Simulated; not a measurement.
# Calculated records

```
Angle-resolved view of the (100) face of fcc Cu (4-atom slab)
1.0
     2.55619    0.00000    0.00000
     0.00000    2.55619    0.00000
     0.00000    0.00000   19.42250
Cu
4
Direct
  0.00000 0.00000 0.63351
  0.50000 0.50000 0.54653
  0.00000 0.00000 0.45347
  0.50000 0.50000 0.36649
# method: DFT, PBEsol, plane-wave PAW, scalar-relativistic; PAW set soft_1
# program: unnamed code
# settings of one run: cutoff 420 eV, 14×14×1 k-mesh, Fermi-Dirac occupations, smearing width 0.05 eV, photon energies (21.2, 40.8, 1486.7, 5950) eV, gaussian fwhm 0.6 eV, lorentzian fwhm at zero 0.1 eV, lorentzian slope 0.08 eV per eV, sample temperature 300 K, light linear, analyser angle 10 deg from the beam (unpolarised) or the polarisation (linear), emission gaussian fwhm 0.3 eV, emission angle 60 deg from the normal, DOS method Gaussian, spectral half width 0.1 eV, supercell matrix ([1, 0, 0], [0, 1, 0], [0, 0, 1]), primitive lattice ([2.556191, 0.0, 0.0], [0.0, 2.556191, 0.0], [0.0, 0.0, 19.4225]) Å, paw, PAW set soft 1
# cost: 2 runs, 22 s in all on 4 threads of Arm Neoverse V2, shared host (the runs of this entry)
# notes: The program’s warnings: xc potential rough in thin density. Papers on this face give 4.65 to 4.73 eV, so a single measurement carries that much doubt.
# work function: 4.63 eV
# Cu 3d centre of the filled part above −10 eV, from the plotted curve, layer 1: -2.48 eV
# Cu 3d centre of the filled part above −10 eV, from the plotted curve, layer 3: -2.95 eV
```

[Logs are printed without paths, hosts, clocks, repeated set-up lines and the standing remarks that a program may print on its own settings, such as how far it seeks lower states.]

[Hosts, paths, dates, database ids (printed as entryN), source tags and the programs' standing remarks are cut or masked in the printed files.]

[Maps of the electrostatic potential energy from the program leave out the sawtooth potential of an applied field or a dipole correction, so their vacuum need not be flat; work functions include it.]
